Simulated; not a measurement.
**F-SiC-H chair monolayer in a perpendicular field**

What dipole does a perpendicular field induce in the F-SiC-H chair monolayer, and does the gap follow? A positive field points along +c.

Main program and level: unnamed code; plane-wave DFT, PBE-D3(BJ), built-in PAW (set soft_1); PAW set soft_1.

### Step 1. Set-up

The cell holds 4 atoms: 1 H, 1 C, 1 Si and 1 F. Its edges and angles: a = 3.086 Å, b = 3.086 Å, c = 37.773 Å, α = 90.0°, β = 90.0°, γ = 120.0°. Vacuum lies along c.

### Step 2. Relaxation

The starting cell is a guess, so the in-plane lattice and the atoms are relaxed first, with the slab cut off from its images along the normal.

Contents of input.yaml:

```yaml
crystal:
  lattice:
    - [3.0855, 0.0, 0.0]
    - [-1.54275, 2.6721213834, 0.0]
    - [0.0, 0.0, 37.7733333313]
  atoms:
    - { symbol: H, position: [0.6666666667, 0.3333333333, 0.455347688] }
    - { symbol: C, position: [0.6666666667, 0.3333333333, 0.48367455] }
    - { symbol: Si, position: [0.3333333333, 0.6666666667, 0.5001764914] }
    - { symbol: F, position: [0.3333333333, 0.6666666667, 0.544652312] }
  periodic: [true, true, false]
kpoints:
  mp_grid: { grid: [12, 12, 1] }
hamiltonian:
  xc: pbe
  dispersion: d3bj
  pseudopotentials: { kind: paw, paw: { folder: soft_1 } }
scf:
  occupations: { method: fermi_dirac, width: 0.05 }
  convergence: { dr2_threshold: 1.0e-09 }
relax:
  f_tol: 0.004
  max_steps: 90
  cell: {}
output:
  write_potential: true
  write_density: true
  volumetric_format: npy
```

Command:

```bash
> dft run input.yaml --threads 2 --pin off --max-ram 3072MiB --backend cpu --events-out ev --progress --plain --runs-dir out
```

Numbers of over 12 decimals in the logs are rounded to 6 here.

What it wrote:

```text
Warning: relax.cell: scf.convergence.dr2_threshold = 1e-9 eV is looser than the 2.23656050889e-10 eV advised for a relaxation that steers and ends on the stress (1e-10 eV for each atom of the cell: 4, times the square of relax.cell.stress_2d_tol = 0.05 N/m over 13.4 Å (the atoms' height at the walk's start and 5 Å past either face), 3.739e-2 GPa, over a crystal's default 0.05). What an SCF threshold leaves in a stress goes as its square root, and in the free energy as the threshold itself, and one threshold admits the most on a small cell: [figures from the program's tests cut] Set scf.convergence.dr2_threshold to 2.23656050889e-10 eV or tighter. [rest of the remark cut]
Engine: dft, aarch64-unknown-linux-gnu
Pseudopotentials: kind: paw
Pseudopotential: H, paw, valence charge 1, recommended cutoff 420 eV (normal), soft_1/H.paw
Pseudopotential: C, paw, valence charge 4, recommended cutoff 420 eV (normal), soft_1/C.paw
Pseudopotential: Si, paw, valence charge 4, recommended cutoff 420 eV (normal), soft_1/Si.paw
Pseudopotential: F, paw, valence charge 7, recommended cutoff 420 eV (normal), soft_1/F.paw
Functional definition: PBE
  parameter kappa = 0.804
  parameter beta = 0.066725
  exchange = pbe_x(kappa = kappa, mu = beta*pi^2/3)
  correlation = pbe_c(beta = beta)
Crystal: 4 atoms, lattice volume = 311.435 Å³
Basis set: ecut = 420 eV, 6055 PW (Γ), exchange–correlation on 48×48×512 points (8 copies of the dense FFT grid, shifted against one another)
Bands: 12, of which v1, the nominal top of the filled ones, is band 8 counted from 1 (7 counted from 0)
Symmetry: 6 space group operations
Space group: P3m1 (ITA 156), of the structure as read, at distance tolerance 6.8e-5 Å
k-points: 19 of 144 (time reversal used)
Non-local potential: H, projectors of the file, l = 0: 2, l = 1: 1
Non-local potential: C, projectors of the file, l = 0: 2, l = 1: 2, l = 2: 1
Non-local potential: Si, projectors of the file, l = 0: 2, l = 1: 2, l = 2: 1
Non-local potential: F, projectors of the file, l = 0: 2, l = 1: 2, l = 2: 1
PAW form: soft (Blöchl's): semilocal exchange-correlation on the pseudo side does not see the compensation charge
PAW one-centre angular grid: H, 110 points (default); XC on 64 Gauss nodes
PAW one-centre angular grid: C, 110 points (default); XC on 64 Gauss nodes
PAW one-centre angular grid: Si, 110 points (default); XC on 64 Gauss nodes
PAW one-centre angular grid: F, 110 points (default); XC on 64 Gauss nodes
Initial density: superposition of atomic densities (neutral atoms: chi_scale 0, normalization atom)
Initial wavefunctions: pseudopotential atomic-orbital guess
Functional: x = pbe(κ = 0.804, μ = 0.219515), c = pbe(β = 0.066725)
SCF iter   1: F=—  HF=-1715.747001 eV  |F-HF|=—  |Δ(HF+E_count)|=         —  Δρ=4.99e-2  dr2=9.30e0  ethr=3.10e-3  ⟨swp⟩=13.5  Hψ=2724  notcnv=0
preconditioner: auto → Resta (q_TF=auto, 1.663 Å⁻¹)  ε∞=1.3  [insulator: Δε(μ)=6.511 eV  Ē_g=13.550 eV  σ=0.050 eV  W_gap=1.00  n_scr=20 (ndim 8)  ℏωp=7.9 eV  f_vac=0.822  D(μ)=0.00/eV (n_scr^D=0)  ε∞_Penn≈1.3  vacuum switching on, ρ_ref=1.3e-2 e/Å³]
SCF iter   2: F=—  HF=-1712.933525 eV  |F-HF|=—  |Δ(HF+E_count)|=    2.81e0  Δρ=2.12e-2  dr2=6.69e-1  ethr=3.10e-3  ⟨swp⟩=6.1  Hψ=1010  notcnv=0
SCF iter   3: F=—  HF=-1712.793978 eV  |F-HF|=—  |Δ(HF+E_count)|=   1.40e-1  Δρ=8.34e-3  dr2=1.62e-1  ethr=3.10e-3  ⟨swp⟩=3.3  Hψ=633  notcnv=0
SCF iter   4: F=—  HF=-1712.787972 eV  |F-HF|=—  |Δ(HF+E_count)|=   6.01e-3  Δρ=6.12e-3  dr2=1.11e-1  ethr=1.01e-3  ⟨swp⟩=6.6  Hψ=748  notcnv=0
SCF iter   5: F=—  HF=-1712.764134 eV  |F-HF|=—  |Δ(HF+E_count)|=   2.38e-2  Δρ=9.49e-4  dr2=1.68e-3  ethr=6.96e-4  ⟨swp⟩=3.9  Hψ=548  notcnv=0
SCF iter   6: F=—  HF=-1712.764265 eV  |F-HF|=—  |Δ(HF+E_count)|=   1.31e-4  Δρ=2.91e-4  dr2=1.47e-4  ethr=1.05e-5  ⟨swp⟩=3.3  Hψ=552  notcnv=0
SCF iter   7: F=—  HF=-1712.764341 eV  |F-HF|=—  |Δ(HF+E_count)|=   7.64e-5  Δρ=6.25e-5  dr2=1.21e-5  ethr=9.17e-7  ⟨swp⟩=2.7  Hψ=427  notcnv=0
SCF iter   8: F=—  HF=-1712.764473 eV  |F-HF|=—  |Δ(HF+E_count)|=   1.31e-4  Δρ=1.40e-5  dr2=3.84e-7  ethr=7.53e-8  ⟨swp⟩=2.8  Hψ=428  notcnv=0
SCF iter   9: F=—  HF=-1712.764515 eV  |F-HF|=—  |Δ(HF+E_count)|=   4.25e-5  Δρ=2.19e-6  dr2=1.30e-8  ethr=2.40e-9  ⟨swp⟩=3.2  Hψ=487  notcnv=0
SCF iter  10: F=-1712.764515 eV  HF=-1712.764515 eV  |F-HF|=2.20e-10  |Δ(HF+E_count)|=   3.24e-9  Δρ=3.28e-7  dr2=1.96e-10  ethr=6.25e-12  ⟨swp⟩=10.3  Hψ=2055  notcnv=0
SCF 1 converged in 10 iterations: F = -1712.764515 eV  dr2 = 1.96e-10
  greatest PAW one-centre occupation: 0.932 electrons in one spin orbital (limit 2), on the F atom at site 3 (counted from 0), in its partial waves of l = 0
relax step   1: F+E_penalty+E_count = -1712.76451535 eV  Δ(F+E_penalty+E_count) = +0.000e0 eV  max|allowed force component| = 2.438e0 eV/Å  Δτ_max = 0.0000 Å  P = +0.876 N/m  Ω = 311.435 Å³  fix = [c, alpha, beta]  reactions: c +0.000 N/m  (10 SCF iters, accepted)
Crystal: 4 atoms, lattice volume = 317.838 Å³
Basis set: ecut = 420 eV, 6187 PW (Γ), exchange–correlation on 48×48×512 points (8 copies of the dense FFT grid, shifted against one another)
Initial density: handed on by an earlier stage of this run
Initial wavefunctions: those handed on with the density
iter 1 solved again at ethr=3.75e-4 eV; its pass at ethr=3.10e-3 eV (dr2=6.00e-2 eV) is discarded
SCF iter   1: F=—  HF=-1712.903417 eV  |F-HF|=—  |Δ(HF+E_count)|=         —  Δρ=4.84e-3  dr2=6.12e-2  ethr=3.75e-4  ⟨swp⟩=2.1  Hψ=2371  notcnv=0
preconditioner: auto → Resta (q_TF=auto, 1.658 Å⁻¹)  ε∞=1.5  [insulator: Δε(μ)=3.505 eV  Ē_g=11.197 eV  σ=0.050 eV  W_gap=1.00  n_scr=18 (ndim 8)  ℏωp=7.8 eV  f_vac=0.841  D(μ)=0.00/eV (n_scr^D=0)  ε∞_Penn≈1.5  vacuum switching on, ρ_ref=9.1e-3 e/Å³]
SCF iter   2: F=—  HF=-1712.889255 eV  |F-HF|=—  |Δ(HF+E_count)|=   1.42e-2  Δρ=1.94e-3  dr2=1.40e-2  ethr=3.75e-4  ⟨swp⟩=4.2  Hψ=577  notcnv=0
SCF iter   3: F=—  HF=-1712.886892 eV  |F-HF|=—  |Δ(HF+E_count)|=   2.36e-3  Δρ=1.23e-3  dr2=1.73e-3  ethr=8.77e-5  ⟨swp⟩=2.9  Hψ=532  notcnv=0
SCF iter   4: F=—  HF=-1712.886713 eV  |F-HF|=—  |Δ(HF+E_count)|=   1.80e-4  Δρ=4.47e-4  dr2=2.62e-4  ethr=1.08e-5  ⟨swp⟩=3.5  Hψ=483  notcnv=0
SCF iter   5: F=—  HF=-1712.886705 eV  |F-HF|=—  |Δ(HF+E_count)|=   7.26e-6  Δρ=1.24e-4  dr2=1.30e-5  ethr=1.64e-6  ⟨swp⟩=2.7  Hψ=415  notcnv=0
SCF iter   6: F=—  HF=-1712.886910 eV  |F-HF|=—  |Δ(HF+E_count)|=   2.05e-4  Δρ=1.71e-5  dr2=4.57e-7  ethr=8.14e-8  ⟨swp⟩=2.6  Hψ=428  notcnv=0
SCF iter   7: F=—  HF=-1712.886953 eV  |F-HF|=—  |Δ(HF+E_count)|=   4.27e-5  Δρ=4.71e-6  dr2=3.68e-8  ethr=2.85e-9  ⟨swp⟩=3.0  Hψ=464  notcnv=0
[...]
SCF iter   2: F=—  HF=-1712.924320 eV  |F-HF|=—  |Δ(HF+E_count)|=   9.24e-3  Δρ=1.17e-3  dr2=2.11e-3  ethr=1.47e-4  ⟨swp⟩=2.5  Hψ=425  notcnv=0
SCF iter   3: F=—  HF=-1712.923698 eV  |F-HF|=—  |Δ(HF+E_count)|=   6.23e-4  Δρ=2.55e-4  dr2=9.26e-5  ethr=1.32e-5  ⟨swp⟩=2.5  Hψ=412  notcnv=0
SCF iter   4: F=—  HF=-1712.923952 eV  |F-HF|=—  |Δ(HF+E_count)|=   2.54e-4  Δρ=1.74e-4  dr2=6.91e-5  ethr=5.79e-7  ⟨swp⟩=3.3  Hψ=488  notcnv=0
SCF iter   5: F=—  HF=-1712.923941 eV  |F-HF|=—  |Δ(HF+E_count)|=   1.03e-5  Δρ=2.76e-5  dr2=1.49e-6  ethr=4.32e-7  ⟨swp⟩=2.4  Hψ=405  notcnv=0
SCF iter   6: F=—  HF=-1712.923980 eV  |F-HF|=—  |Δ(HF+E_count)|=   3.92e-5  Δρ=8.16e-6  dr2=1.22e-7  ethr=9.30e-9  ⟨swp⟩=3.3  Hψ=462  notcnv=0
SCF iter   7: F=—  HF=-1712.923981 eV  |F-HF|=—  |Δ(HF+E_count)|=   9.17e-8  Δρ=1.83e-6  dr2=5.33e-9  ethr=7.64e-10  ⟨swp⟩=2.8  Hψ=464  notcnv=0
SCF iter   8: F=-1712.923981 eV  HF=-1712.923981 eV  |F-HF|=1.25e-10  |Δ(HF+E_count)|=   6.19e-9  Δρ=3.89e-7  dr2=5.88e-10  ethr=6.25e-12  ⟨swp⟩=11.4  Hψ=1688  notcnv=0
SCF 3 converged in 8 iterations: F = -1712.923981 eV  dr2 = 5.88e-10
  greatest PAW one-centre occupation: 0.933 electrons in one spin orbital (limit 2), on the F atom at site 3 (counted from 0), in its partial waves of l = 0
relax step   3: F+E_penalty+E_count = -1712.92398059 eV  Δ(F+E_penalty+E_count) = -3.703e-2 eV  max|allowed force component| = 2.595e-1 eV/Å  Δτ_max = 0.0345 Å  P = -0.094 N/m  Ω = 317.895 Å³  energy of the carried Pulay correction = -1.608e-3 eV  fix = [c, alpha, beta]  reactions: c -0.000 N/m  (8 SCF iters, accepted)
[...]
relax step   4: F+E_penalty+E_count = -1712.92507149 eV  Δ(F+E_penalty+E_count) = -1.091e-3 eV  max|allowed force component| = 3.323e-2 eV/Å  Δτ_max = 0.0059 Å  P = -0.040 N/m  Ω = 317.642 Å³  energy of the carried Pulay correction = -1.546e-3 eV  fix = [c, alpha, beta]  reactions: c -0.000 N/m  (7 SCF iters, accepted)
[...]
relax step   5: F+E_penalty+E_count = -1712.92510576 eV  Δ(F+E_penalty+E_count) = -3.427e-5 eV  max|allowed force component| = 1.718e-3 eV/Å  Δτ_max = 0.0007 Å  P = -0.023 N/m  Ω = 317.582 Å³  energy of the carried Pulay correction = -1.531e-3 eV  fix = [c, alpha, beta]  reactions: c -0.000 N/m  (6 SCF iters, accepted)
Initial wavefunctions: pseudopotential atomic-orbital guess (no wavefunctions were taken with the density)
iter 1 solved again at ethr=1.08e-6 eV; its pass at ethr=3.10e-3 eV (dr2=1.73e-4 eV) is discarded
SCF iter   1: F=—  HF=-1712.925450 eV  |F-HF|=—  |Δ(HF+E_count)|=         —  Δρ=7.16e-5  dr2=1.23e-6  ethr=1.08e-6  ⟨swp⟩=4.6  Hψ=3428  notcnv=0
preconditioner: auto → Resta (q_TF=auto, 1.658 Å⁻¹)  ε∞=1.5  [insulator: Δε(μ)=3.469 eV  Ē_g=11.328 eV  σ=0.050 eV  W_gap=1.00  n_scr=18 (ndim 8)  ℏωp=7.8 eV  f_vac=0.840  D(μ)=0.00/eV (n_scr^D=0)  ε∞_Penn≈1.5  vacuum switching on, ρ_ref=9.3e-3 e/Å³]
SCF iter   2: F=—  HF=-1712.926380 eV  |F-HF|=—  |Δ(HF+E_count)|=   9.30e-4  Δρ=3.41e-5  dr2=3.03e-7  ethr=7.69e-9  ⟨swp⟩=3.4  Hψ=543  notcnv=0
SCF iter   3: F=—  HF=-1712.926740 eV  |F-HF|=—  |Δ(HF+E_count)|=   3.60e-4  Δρ=1.06e-5  dr2=1.01e-7  ethr=1.89e-9  ⟨swp⟩=3.0  Hψ=471  notcnv=0
SCF iter   4: F=—  HF=-1712.926791 eV  |F-HF|=—  |Δ(HF+E_count)|=   5.11e-5  Δρ=2.11e-6  dr2=9.85e-9  ethr=6.28e-10  ⟨swp⟩=2.5  Hψ=439  notcnv=0
iter 5 met the thresholds in force, and the SCF goes on: an eigenvalue changes by 17.86 meV, over its tolerance of 1.01 meV (output.eigenvalues, Limitations)
SCF iter   5: F=-1712.926795 eV  HF=-1712.926794 eV  |F-HF|=5.89e-7  |Δ(HF+E_count)|=   3.12e-6  Δρ=5.03e-7  dr2=1.96e-10  ethr=6.25e-12  ⟨swp⟩=15.9  Hψ=2464  notcnv=0
iter 6 met the thresholds in force, and the SCF goes on: an eigenvalue changes by 1.22 meV, over its tolerance of 1.02 meV (output.eigenvalues, Limitations)
SCF iter   6: F=-1712.926795 eV  HF=-1712.926795 eV  |F-HF|=9.26e-8  |Δ(HF+E_count)|=   4.96e-7  Δρ=2.01e-7  dr2=3.43e-11  ethr=1.22e-12  ⟨swp⟩=9.4  Hψ=1738  notcnv=0
Mixer restart at iter 6: flushing history
SCF iter   7: F=-1712.926795 eV  HF=-1712.926795 eV  |F-HF|=1.09e-11  |Δ(HF+E_count)|=   9.27e-8  Δρ=4.08e-8  dr2=2.39e-11  ethr=1.00e-12  ⟨swp⟩=8.7  Hψ=1643  notcnv=0
SCF 6 converged in 7 iterations: F = -1712.926795 eV  dr2 = 2.39e-11
relax step   6: F+E_penalty+E_count = -1712.92679509 eV  Δ(F+E_penalty+E_count) = -1.689e-3 eV  max|allowed force component| = 1.162e-3 eV/Å  Δτ_max = 0.0000 Å  P = +0.018 N/m  Ω = 317.582 Å³  fix = [c, alpha, beta]  reactions: c +0.000 N/m  stress off target by 1.78e-2 N/m on what of the cell is left free  SCF on the basis re-selected at this cell (its energy is not comparable with the rows above)  (7 SCF iters)
basis re-selected at this cell: Δ(F+E_penalty+E_count) = -1.689e-3 eV, ΔP = +0.041 N/m vs the last step (what re-selecting the basis moved, of the pressure what is left beyond the Pulay correction that the steps carried, after the strain that the cell walked since its last selection, with what the two solves' SCF thresholds leave and, on support functions, any second-order correction that the steps lacked; it is no m [...]
SCF converged after 7 iterations
an eigenvalue changed by more than its tolerance at an iteration that met the thresholds in force, so the SCF went on 2 times, its first undamped step at iteration 6: the last check found none over its tolerance
Free energy (F): -1712.926795 eV
Harris-Foulkes:  -1712.926795 eV  (|F-HF|=1.09e-11)
Internal energy: -1712.926795 eV  (E = F + TS)
E sigma→0 (E₀):  -1712.926795 eV
Fermi energy:    -4.695158 eV
--- Per-component energies (eV) ---
  E_band       = -219.218793
  E_kinetic    = 344.368497
  E_local      = -23161.433018  (includes V_loc(G=0)·N_el)
  E_nonlocal   = 132.471465
  E_hartree    = 11383.138921
  E_xc         = -190.736598
  E_vxc        = -217.719086  (∫ρ·V_xc dr)
  E_paw        = -817.305452  (= ΣΔE_a)
  E_vpaw       = -83.184034  (= ΣTr[D̂ρ^β])
  E_aug_tail   = -0.000263  (compensation charges beyond the density's cutoff)
  E_ewald      = 10596.931174
  E_disp       = -0.361521  (pairwise vdW)
  E_smearing   = -0.000000  (= −TS)
  E_closure    = 0.000000  (closes the sum)
  Σ components = -1712.926795   (vs F -1712.926795, Δ=0.00e0)
--- Forces (eV/Å), atoms counted from 1 ---
  atom   1  H     -0.00000000    -0.00000000     0.00111926
  atom   2  C      0.00000000     0.00000000     0.00116935
  atom   3  Si     0.00000000    -0.00000000    -0.00114636
  atom   4  F      0.00000000     0.00000000    -0.00108012
  max |Σ_I F_I| component: 6.21e-5 eV/Å
--- 2D stress c σ (N/m, compression-positive) ---
        0.017764       0.000000      -0.000000
        0.000000       0.017764       0.000000
       -0.000000       0.000000       0.000000
  P = ½ c Tr σ = 0.0178 N/m
--- Band table (eV; the first three rows and the last of 19) ---
  k-point 0: bands = [... 4 lower, -9.5280, -9.5280, -6.4579, -6.4579, -2.9616 (-2.9616°), -1.9734, -1.4104, -1.0383]
  k-point 1: bands = [... 4 lower, -9.5770, -9.5563, -6.9803, -6.5827, -2.8252 (-2.8252°), -1.8305, -1.2665, -0.7621]
  k-point 2: bands = [... 4 lower, -9.7072, -9.6350, -8.0904, -6.8875, -2.4267 (-2.4267°), -1.4026, -0.8524, -0.5276]
  k-point 18: bands = [... 4 lower, -11.2693, -10.6727, -9.5231, -9.0870, 0.3164, 0.6542, 2.0294, 3.1098]
  ° read free of the cell's end (the report's vacuum.weakly_bound_levels)
--- Relaxed structure (5 steps of the walk, 5 accepted, 1 SCFs on fresh bases) ---
  F+E_penalty+E_count = -1712.92679509 eV   max|allowed force component| = 1.162e-3 eV/Å   (the final SCF, on the basis selected at the relaxed cell)
  cell:  # Å, volume = 317.5820 Å³
    - [3.115803, 0.0, 0]
    - [-1.557901, 2.698364, 0]
    - [0, 0, 37.7733333313]
  atoms:
    - { symbol: H, position: [0.666667, 0.333333, 0.455983] }
    - { symbol: C, position: [0.666667, 0.333333, 0.485275] }
    - { symbol: Si, position: [0.333333, 0.666667, 0.500148] }
    - { symbol: F, position: [0.333333, 0.666667, 0.542445] }
```

Run time: 28 s. Hardware: 2 threads of Arm Neoverse V2, shared host; peak memory 0.48 GiB.

Relaxation path:

| step | energy less that of the first step (eV) | largest force component (eV/Å) | volume (Å³) |
| --- | --- | --- | --- |
| 1 | 0.0000 | 2.4383 | 311.43 |
| 2 | -0.1224 | 1.4826 | 317.84 |
| 3 | -0.1595 | 0.2595 | 317.89 |
| 4 | -0.1606 | 0.0332 | 317.64 |
| 5 | -0.1606 | 0.0017 | 317.58 |
| 6* | -0.1623 | 0.0012 | 317.58 |

Relaxation steps marked * repeat the geometry before them on a plane-wave basis chosen anew for their cell, so energy and pressure can jump there.

Forces are held to the 6 operations that the run works with; a distortion that breaks them can't arise in this run.

| cell as run | before | after | change |
| --- | --- | --- | --- |
| a (Å) | 3.086 | 3.116 | +1.0 % |
| b (Å) | 3.086 | 3.116 | +1.0 % |

The atoms that moved most (Å, along periodic axes as changes of fractional coordinates times the final cell, across vacuum about the mean position):

| atom | dx | dy | dz | length |
| --- | --- | --- | --- | --- |
| F4 | 0.000 | 0.000 | -0.083 | 0.083 |
| C2 | 0.000 | 0.000 | 0.060 | 0.060 |
| H1 | 0.000 | 0.000 | 0.024 | 0.024 |

Final coordinates:

```cif
data_structure
_symmetry_space_group_name_H-M 'P 1'
_symmetry_Int_Tables_number 1
_cell_length_a 3.1158
_cell_length_b 3.1158
_cell_length_c 37.7733
_cell_angle_alpha 90.000
_cell_angle_beta 90.000
_cell_angle_gamma 120.000
_cell_volume 317.58
loop_
_atom_site_label
_atom_site_type_symbol
_atom_site_fract_x
_atom_site_fract_y
_atom_site_fract_z
_atom_site_occupancy
H1 H 0.66667 0.33333 0.45598 1
C2 C 0.66667 0.33333 0.48528 1
Si3 Si 0.33333 0.66667 0.50015 1
F4 F 0.33333 0.66667 0.54245 1
```

This step gave:

- gap on the k-mesh: 3.496 eV

The lattice constant a goes from 3.086 to 3.116 Å.

(Part 1 of 2 ends here.)

[Logs are printed without paths, hosts, clocks, repeated set-up lines and the standing remarks that a program may print on its own settings, such as how far it seeks lower states.]

[Hosts, paths, dates, database ids (printed as entryN), source tags and the programs' standing remarks are cut or masked in the printed files.]

[Maps of the electrostatic potential energy from the program leave out the sawtooth potential of an applied field or a dipole correction, so their vacuum need not be flat; planar profiles and work functions include it.]
